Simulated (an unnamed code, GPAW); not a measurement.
# Ballistic transport through azulenedithiol between two Ir chains, from relaxation to T(E), part 2 of 4

Aim: the conductance of azulenedithiol between two Ir chains after relaxation, and whether geometry, basis or functional moves it most.

GPAW 26.7.0 and the unnamed code; unnamed-code plane waves; relaxation of the junction with the lead ends held; PAW set soft_1 (the session's first sound run).

So far. Step 2 (Relaxing the atoms): The relaxation lowered the energy of the cell by 3.93 eV.

## Step 3: Plane-wave reference (PBE)

A plane-wave run comes first: its basis does not favour the atoms, so it serves as the reference for the orbital bases.

This step: unnamed-code plane waves; Landauer transmission by layers, zero bias; PAW set soft_1 (unnamed code).

File input.yaml:

```yaml
crystal:
  lattice:
    - [16.1627655964, 0.0, 0.0]
    - [0.0, 9.0, 0.0]
    - [0.0, 0.0, 44.987396219]
  atoms:
    - { symbol: Ir, position: [0.5, 0.5, 0.0255627153] }
    - { symbol: Ir, position: [0.5, 0.5, 0.0766881458] }
    - { symbol: Ir, position: [0.5, 0.5, 0.1278135763] }
    - { symbol: Ir, position: [0.5, 0.5, 0.1789390068] }
    - { symbol: Ir, position: [0.5, 0.5, 0.2300644374] }
    - { symbol: Ir, position: [0.5, 0.5, 0.2811898679] }
    - { symbol: Ir, position: [0.4038863788, 0.4973078811, 0.3185424886] }
    - { symbol: Ir, position: [0.4316666248, 0.4982366337, 0.3682073343] }
    - { symbol: S, position: [0.3377301836, 0.4970672105, 0.4026850866] }
    - { symbol: C, position: [0.3558649273, 0.4973324321, 0.4408313565] }
    - { symbol: H, position: [0.220470712, 0.4973636086, 0.4514557679] }
    - { symbol: H, position: [0.4914162911, 0.4973531239, 0.4519166759] }
    - { symbol: C, position: [0.283947674, 0.4972996175, 0.4594273185] }
    - { symbol: C, position: [0.4276057243, 0.4973233084, 0.4595296457] }
    - { symbol: C, position: [0.309239649, 0.4971259767, 0.4890065909] }
    - { symbol: C, position: [0.4012932563, 0.4971050951, 0.4892059005] }
    - { symbol: H, position: [0.5185395053, 0.4970700429, 0.5103288382] }
    - { symbol: H, position: [0.1900905645, 0.4969685936, 0.5084126956] }
    - { symbol: C, position: [0.2560743976, 0.4967503969, 0.513799065] }
    - { symbol: C, position: [0.4520428041, 0.4968556962, 0.5148712911] }
    - { symbol: C, position: [0.4315426056, 0.4961960728, 0.5449108833] }
    - { symbol: C, position: [0.2742342291, 0.4959020579, 0.5438823935] }
    - { symbol: C, position: [0.352233354, 0.4956064024, 0.5585811808] }
    - { symbol: H, position: [0.2207149927, 0.4953391304, 0.5587066952] }
    - { symbol: H, position: [0.4838513351, 0.4958020169, 0.5602588343] }
    - { symbol: S, position: [0.3362198959, 0.4935869522, 0.5976367547] }
    - { symbol: Ir, position: [0.430923422, 0.4962170646, 0.6319434662] }
    - { symbol: Ir, position: [0.4034121159, 0.4962037044, 0.68160401] }
    - { symbol: Ir, position: [0.5, 0.5, 0.7188101321] }
    - { symbol: Ir, position: [0.5, 0.5, 0.7699355626] }
    - { symbol: Ir, position: [0.5, 0.5, 0.8210609932] }
    - { symbol: Ir, position: [0.5, 0.5, 0.8721864237] }
    - { symbol: Ir, position: [0.5, 0.5, 0.9233118542] }
    - { symbol: Ir, position: [0.5, 0.5, 0.9744372847] }
kpoints:
  mp_grid: { grid: [1, 1, 2] }
hamiltonian:
  xc: pbe
  pseudopotentials: { kind: paw, paw: { folder: soft_1 } }
scf:
  occupations: { method: fermi_dirac, width: 0.1 }
output:
  transmission:
    leads: [[0, 1]]
    e_range: [-2, 2]
    de: 0.025
    kmesh: [1, 1]
    reduced_basis: true
  write_potential: true
  write_density: true
  volumetric_format: npy
```

Started as:

```bash
$ dft run input.yaml --threads 4 --pin off --max-ram 8192MiB --backend cpu --events-out ev --progress --plain --runs-dir out
```

Numbers of over 12 decimals in the logs are rounded to 6 here.

What it wrote:

```text
Engine: dft, aarch64-unknown-linux-gnu
Pseudopotentials: kind: paw
Pseudopotential: Ir, paw, valence charge 17, recommended cutoff 420 eV (normal), soft_1/Ir.paw
Pseudopotential: S, paw, valence charge 6, recommended cutoff 420 eV (normal), soft_1/S.paw
Pseudopotential: C, paw, valence charge 4, recommended cutoff 420 eV (normal), soft_1/C.paw
Pseudopotential: H, paw, valence charge 1, recommended cutoff 420 eV (normal), soft_1/H.paw
Functional definition: PBE
  parameter kappa = 0.804
  parameter beta = 0.066725
  exchange = pbe_x(kappa = kappa, mu = beta*pi^2/3)
  correlation = pbe_c(beta = beta)
Crystal: 34 atoms, lattice volume = 6544.087 Å³
Basis set: ecut = 420 eV, 127787 PW (Γ)
Bands: 199, of which v1, the nominal top of the filled ones, is band 165 counted from 1 (164 counted from 0)
Symmetry: 1 space group operations
Space group: P1 (ITA 1), of the structure as read, at distance tolerance 1.9e-4 Å
k-points: 2
Non-local potential: Ir, projectors of the file, l = 0: 3, l = 1: 2, l = 2: 2, l = 3: 1
Non-local potential: S, projectors of the file, l = 0: 2, l = 1: 2, l = 2: 1
Non-local potential: C, projectors of the file, l = 0: 2, l = 1: 2, l = 2: 1
Non-local potential: H, projectors of the file, l = 0: 2, l = 1: 1
PAW form: soft (Blöchl's): semilocal exchange-correlation on the pseudo side does not see the compensation charge
PAW one-centre angular grid: Ir, 590 points (default); XC on 64 Gauss nodes
PAW one-centre angular grid: S, 110 points (default); XC on 64 Gauss nodes
PAW one-centre angular grid: C, 110 points (default); XC on 64 Gauss nodes
PAW one-centre angular grid: H, 110 points (default); XC on 64 Gauss nodes
Initial density: superposition of atomic densities (neutral atoms: chi_scale 0, normalization atom)
Initial wavefunctions: pseudopotential atomic-orbital guess
Functional: x = pbe(κ = 0.804, μ = 0.219515), c = pbe(β = 0.066725)
SCF iter   1: F=—  HF=-195353.358377 eV  |F-HF|=—  |Δ(HF+E_count)|=         —  Δρ=2.52e-2  dr2=7.16e1  ethr=3.10e-3  ⟨swp⟩=8.0  Hψ=1660  notcnv=0  defer=6
preconditioner: auto → LDOS  [metal: Δε(μ)=0.106 eV  Ē_g=5.335 eV  σ=0.100 eV  W_gap=0.25  n_scr=514 (ndim 8)  ℏωp=6.3 eV  f_vac=0.819  D(μ)=36.49/eV (n_scr^D=116)  β→1.0]
SCF iter   2: F=—  HF=-195342.742692 eV  |F-HF|=—  |Δ(HF+E_count)|=    1.06e1  Δρ=1.56e-2  dr2=3.13e1  ethr=3.10e-3  ⟨swp⟩=4.5  Hψ=1051  notcnv=0  defer=10
SCF iter   3: F=—  HF=-195338.604105 eV  |F-HF|=—  |Δ(HF+E_count)|=    4.14e0  Δρ=3.10e-3  dr2=1.17e0  ethr=3.10e-3  ⟨swp⟩=4.0  Hψ=956  notcnv=0  defer=6
SCF iter   4: F=—  HF=-195338.451602 eV  |F-HF|=—  |Δ(HF+E_count)|=   1.53e-1  Δρ=1.20e-3  dr2=1.94e-1  ethr=3.54e-4  ⟨swp⟩=3.0  Hψ=716  notcnv=0  defer=6
SCF iter   5: F=—  HF=-195338.430772 eV  |F-HF|=—  |Δ(HF+E_count)|=   2.08e-2  Δρ=4.59e-4  dr2=3.53e-2  ethr=5.89e-5  ⟨swp⟩=2.0  Hψ=710  notcnv=0  defer=6
SCF iter   6: F=—  HF=-195338.431770 eV  |F-HF|=—  |Δ(HF+E_count)|=   9.98e-4  Δρ=2.04e-4  dr2=4.00e-3  ethr=1.07e-5  ⟨swp⟩=2.0  Hψ=577  notcnv=0  defer=6
SCF iter   7: F=—  HF=-195338.432052 eV  |F-HF|=—  |Δ(HF+E_count)|=   2.82e-4  Δρ=7.15e-5  dr2=9.73e-4  ethr=1.21e-6  ⟨swp⟩=2.5  Hψ=596  notcnv=0  defer=6
SCF iter   8: F=—  HF=-195338.432164 eV  |F-HF|=—  |Δ(HF+E_count)|=   1.11e-4  Δρ=3.89e-5  dr2=3.34e-4  ethr=2.95e-7  ⟨swp⟩=2.0  Hψ=533  notcnv=0  defer=6
SCF iter   9: F=—  HF=-195338.432198 eV  |F-HF|=—  |Δ(HF+E_count)|=   3.40e-5  Δρ=2.05e-5  dr2=4.38e-5  ethr=1.01e-7  ⟨swp⟩=2.0  Hψ=585  notcnv=0  defer=6
SCF iter  10: F=—  HF=-195338.432699 eV  |F-HF|=—  |Δ(HF+E_count)|=   5.01e-4  Δρ=7.91e-6  dr2=9.45e-6  ethr=1.33e-8  ⟨swp⟩=2.0  Hψ=587  notcnv=0  defer=6
SCF iter  11: F=—  HF=-195338.432703 eV  |F-HF|=—  |Δ(HF+E_count)|=   3.97e-6  Δρ=5.31e-6  dr2=3.83e-6  ethr=2.86e-9  ⟨swp⟩=2.0  Hψ=472  notcnv=0  defer=6
SCF iter  12: F=—  HF=-195338.432704 eV  |F-HF|=—  |Δ(HF+E_count)|=   1.30e-6  Δρ=2.41e-6  dr2=7.01e-7  ethr=1.16e-9  ⟨swp⟩=2.0  Hψ=551  notcnv=0  defer=6
SCF iter  13: F=-195338.432705 eV  HF=-195338.432704 eV  |F-HF|=4.41e-7  |Δ(HF+E_count)|=   1.28e-7  Δρ=8.14e-7  dr2=7.31e-8  ethr=3.03e-11  ⟨swp⟩=18.0  Hψ=1573  notcnv=0
SCF 1 converged in 13 iterations: F = -195338.432705 eV  dr2 = 7.31e-8
[...]
transmission: 8 of 80 steps passed
```

It took 1.5 h on 4 threads of Arm Neoverse V1, shared host; peak memory 7 GiB.

The run was cut off at the time limit after its SCF cycle had converged; no result of it is taken.

## Step 4: Double-zeta polarised basis

The script solves lead and junction separately, takes H and S in the orbital basis, and joins semi-infinite leads through their self-energies; the dzp basis is the working standard.

This step: GPAW LCAO, PAW setups; Landauer transmission from Green's functions with principal layers (ASE), zero bias (GPAW 26.7.0).

File run.py:

```python
import json
import numpy as np
from ase import Atoms
from ase.transport.calculators import TransportCalculator
from gpaw import GPAW, FermiDirac
from gpaw.lcao.tools import get_lcao_hamiltonian
from scipy.linalg import eigh

# The junction with lead layers at both ends, along the third cell vector
device = Atoms(
    ['Ir', 'Ir', 'Ir', 'Ir', 'Ir', 'Ir', 'Ir', 'Ir', 'S', 'C', 'H', 'H', 'C', 'C', 'C', 'C', 'H', 'H', 'C', 'C', 'C', 'C', 'C', 'H', 'H', 'S', 'Ir', 'Ir', 'Ir', 'Ir', 'Ir', 'Ir', 'Ir', 'Ir'],
    positions=[
        [8.08138, 4.50000, 1.15000],
        [8.08138, 4.50000, 3.45000],
        [8.08138, 4.50000, 5.75000],
        [8.08138, 4.50000, 8.05000],
        [8.08138, 4.50000, 10.35000],
        [8.08138, 4.50000, 12.65000],
        [6.52792, 4.47577, 14.33040],
        [6.97693, 4.48413, 16.56469],
        [5.45865, 4.47360, 18.11575],
        [5.75176, 4.47599, 19.83185],
        [3.56342, 4.47627, 20.30982],
        [7.94265, 4.47618, 20.33055],
        [4.58938, 4.47570, 20.66844],
        [6.91129, 4.47591, 20.67304],
        [4.99817, 4.47413, 21.99913],
        [6.48601, 4.47395, 22.00810],
        [8.38103, 4.47363, 22.95837],
        [3.07239, 4.47272, 22.87216],
        [4.13887, 4.47075, 23.11448],
        [7.30626, 4.47170, 23.16272],
        [6.97492, 4.46576, 24.51412],
        [4.43238, 4.46312, 24.46785],
        [5.69307, 4.46046, 25.12911],
        [3.56736, 4.45805, 25.13476],
        [7.82038, 4.46222, 25.20459],
        [5.43424, 4.44228, 26.88612],
        [6.96491, 4.46595, 28.42949],
        [6.52026, 4.46583, 30.66359],
        [8.08138, 4.50000, 32.33740],
        [8.08138, 4.50000, 34.63740],
        [8.08138, 4.50000, 36.93740],
        [8.08138, 4.50000, 39.23740],
        [8.08138, 4.50000, 41.53740],
        [8.08138, 4.50000, 43.83740]],
    cell=[[16.16277, 0.0, 0.0], [0.0, 9.0, 0.0], [0.0, 0.0, 44.9874]],
    pbc=True)

# One principal layer of the lead: the first 5 atoms of the device
lead = Atoms(
    ['Ir', 'Ir', 'Ir', 'Ir', 'Ir'],
    positions=[
        [8.08138, 4.50000, 1.15000],
        [8.08138, 4.50000, 3.45000],
        [8.08138, 4.50000, 5.75000],
        [8.08138, 4.50000, 8.05000],
        [8.08138, 4.50000, 10.35000]],
    cell=[[16.16277, 0.0, 0.0], [0.0, 9.0, 0.0], [0.0, 0.0, 11.5]],
    pbc=True)

settings = dict(mode='lcao', basis='dzp', xc='PBE', h=0.2,
                occupations=FermiDirac(0.1), maxiter=250,
                mixer=dict(beta=0.1, nmaxold=8, weight=100.0),
                convergence=dict(density=0.0001))
energies = np.arange(-2, 2 + 1e-9, 0.025)
eta = 0.0001
n1, n2 = 1, 1
# k and -k transmit alike, so half of the mesh across the current serves
mesh = [(i, j) for i in range(n1) for j in range(n2) if (i, j) <= (-i % n1, -j % n2)]
weights = np.array([1 if (i, j) == (-i % n1, -j % n2) else 2 for i, j in mesh]) / (n1 * n2)

# [... helper functions left out ...]
fermi_lead = ground_state(lead, (1, 1, 10), 'lead.txt')
fermi_device = ground_state(device, (1, 1, 2), 'device.txt')
# [... loop over the mesh left out, but for ...]
        # Shift the lead onto the potential of the device's first layer
        shift = ((H[:, 0, 0] - H0[:, 0, 0]) / S0[0, 0]).real.mean()
# [...]
kT = 8.617333e-5 * 300
bias = [0.1, 0.2, 0.5, 1.0, 1.5, 2.0]
# [... integrals and printing left out ...]
```

Started as:

```bash
$ OMP_NUM_THREADS=1 OPENBLAS_NUM_THREADS=1 python run.py
```

What it wrote:

```text
basis functions: device 618, principal layer 135
Fermi level: lead -4.5522 eV, device -4.1781 eV; lead shifted by -0.0098 eV
largest coupling past the next layer 1.48e-06 eV, largest misfit of the first layer 0.238 eV
  E-E_F (eV)   T (one spin)  [channel counts left out]
    -2.000    5.4520e-01
    -1.975    5.1781e-01
    -1.950    4.8911e-01
    -1.925    4.5970e-01
    -1.900    4.3032e-01
    -1.875    4.0167e-01
    -1.850    3.7442e-01
    -1.825    3.4906e-01
    -1.800    3.2602e-01
    -1.775    3.0564e-01
    -1.750    2.8827e-01
    -1.725    2.7444e-01
    -1.700    2.6559e-01
    -1.675    2.6756e-01
    -1.650    3.1771e-01
    -1.625    4.6359e-01
[...]
1.825    9.7077e-02
     1.850    2.7222e-02
     1.875    9.9882e-03
     1.900    3.5452e-03
     1.925    4.4779e-04
     1.950    1.8040e-04
     1.975    1.1380e-04
     2.000    7.2704e-05
conductance at 300 K: 0.73329 G0 a cell; thermopower 7.928 uV/K
current from the zero-bias T(E) at 0.1 V: 5.7383 uA
current from the zero-bias T(E) at 0.2 V: 11.904 uA
current from the zero-bias T(E) at 0.5 V: 32.623 uA
current from the zero-bias T(E) at 1.0 V: 59.374 uA
current from the zero-bias T(E) at 1.5 V: 71 uA
current from the zero-bias T(E) at 2.0 V: 74.322 uA
```

Numbers from this step:

- conductance: 0.7333 G₀
- largest coupling past the next principal layer: 1.48e-6 eV
- largest misfit of the first principal layer: 0.2385 eV
- shift that aligns the lead: -0.009774 eV
- basis functions of the junction: 618
- basis functions of a principal layer: 135
- transmission at the Fermi level (one spin): 0.7152

One spin. Transmission, zone mean against energy, zero at the Fermi level:

energy (eV), transmission, zone mean and a bar:
```
   -2.000      0.545 #################
   -1.800      0.326 ##########
   -1.600      0.279 ########
   -1.425      0.867 ##########################
   -1.400      0.722 ######################
   -1.200      0.019 #
   -1.000      0.061 ##
   -0.800      0.238 #######
   -0.600      0.275 ########
   -0.400      0.416 #############
   -0.200      0.964 #############################
   -0.175      0.987 ##############################
    0.000      0.715 ######################
    0.125      0.985 ##############################
    0.200      0.846 ##########################
    0.325      0.983 ##############################
    0.400      0.817 #########################
    0.525      0.974 ##############################
    0.600      0.263 ########
    0.800      0.009 
    1.000      0.002 
    1.200      0.002 
    1.400      0.002 
    1.600      0.006 
    1.800      0.684 #####################
    2.000      0.000
```

Not self-consistent under bias; the bias window is split evenly. The current through one cell, from the zero-bias transmission by bias:

```csv
bias (V),"current through one cell, from the zero-bias transmission (μA)"
0.100,5.74
0.200,11.9
0.500,32.6
1.000,59.4
1.500,71.0
2.000,74.3
```

The transmission of the three most open eigenchannels by energy, zero at the Fermi level:

```csv
energy (eV),channel 1,channel 2,channel 3
-2.000,0.527,0.0182,4.5e-5
-1.900,0.419,0.0116,4.0e-5
-1.800,0.319,0.00698,4.1e-5
-1.700,0.255,0.0109,3.5e-5
-1.600,0.240,0.0394,4.0e-6
-1.500,0.341,4.5e-4,2.6e-6
-1.400,0.722,1.3e-4,2.1e-5
-1.300,0.0171,1.1e-4,5.2e-5
-1.200,0.0190,1.6e-4,5.1e-5
-1.100,0.0286,3.2e-4,4.5e-5
-1.000,0.0603,8.7e-4,4.6e-5
-0.900,0.132,0.00202,4.8e-5
-0.800,0.236,0.00260,5.1e-5
-0.700,0.154,0.00186,3.4e-4
-0.600,0.274,0.00102,6.2e-5
-0.500,0.313,5.6e-4,7.5e-5
-0.400,0.415,3.6e-4,8.5e-5
-0.300,0.668,3.1e-4,7.6e-5
-0.200,0.964,2.9e-4,5.4e-5
-0.100,0.895,2.4e-4,3.0e-5
0.000,0.715,1.4e-4,1.3e-5
0.100,0.899,5.1e-5,9.8e-7
0.200,0.846,7.5e-5,6.1e-7
0.300,0.953,9.9e-5,4.0e-7
0.400,0.817,1.2e-4,2.5e-7
0.500,0.899,1.4e-4,1.4e-7
0.600,0.263,1.4e-4,7.8e-8
0.700,0.0307,1.8e-4,3.5e-8
0.800,0.00840,2.1e-4,9.8e-9
0.900,0.00373,2.1e-4,5.7e-11
1.000,0.00225,1.6e-4,1.2e-11
1.100,0.00170,1.4e-4,9.9e-11
1.200,0.00154,1.4e-4,1.2e-9
1.300,0.00164,1.4e-4,5.2e-9
1.400,0.00204,1.6e-4,1.6e-8
1.500,0.00307,1.9e-4,4.2e-8
1.600,0.00601,2.4e-4,9.3e-8
1.700,0.0211,3.3e-4,1.8e-7
1.800,0.684,4.3e-4,3.1e-7
1.900,0.00308,4.6e-4,2.6e-7
2.000,7.3e-5,4.3e-11,0
```

Couplings past the next layer reach 1.5e-6 eV, small enough to drop; the matrix elements of the cell's first layer differ from the bulk lead's by up to 0.24 eV. That layer keeps its own values in the calculation, and only beyond it is the lead taken as perfect. The Fermi levels of lead and junction count from different zeros of potential, one for each periodic cell; with both set to zero, the small remaining shift is what aligns them. Without spin-orbit coupling, which is large for these atoms, channel counts and T are those of the scalar-relativistic bands. By hand: G = 0.7333 × 77.48 μS = 56.8 μS, a resistance of 17.6 kΩ; at 0.1 V a linear junction would pass 5.68 μA, and the integral over the bias window gives 5.74 μA.

[end of part 2 of 4]

[Logs are printed without paths, hosts, clocks, repeated set-up lines and the standing remarks that a program may print on its own settings, such as how far it seeks lower states.]

[Hosts, paths, dates, database ids (printed as entryN), source tags and the programs' standing remarks are cut or masked in the printed files.]
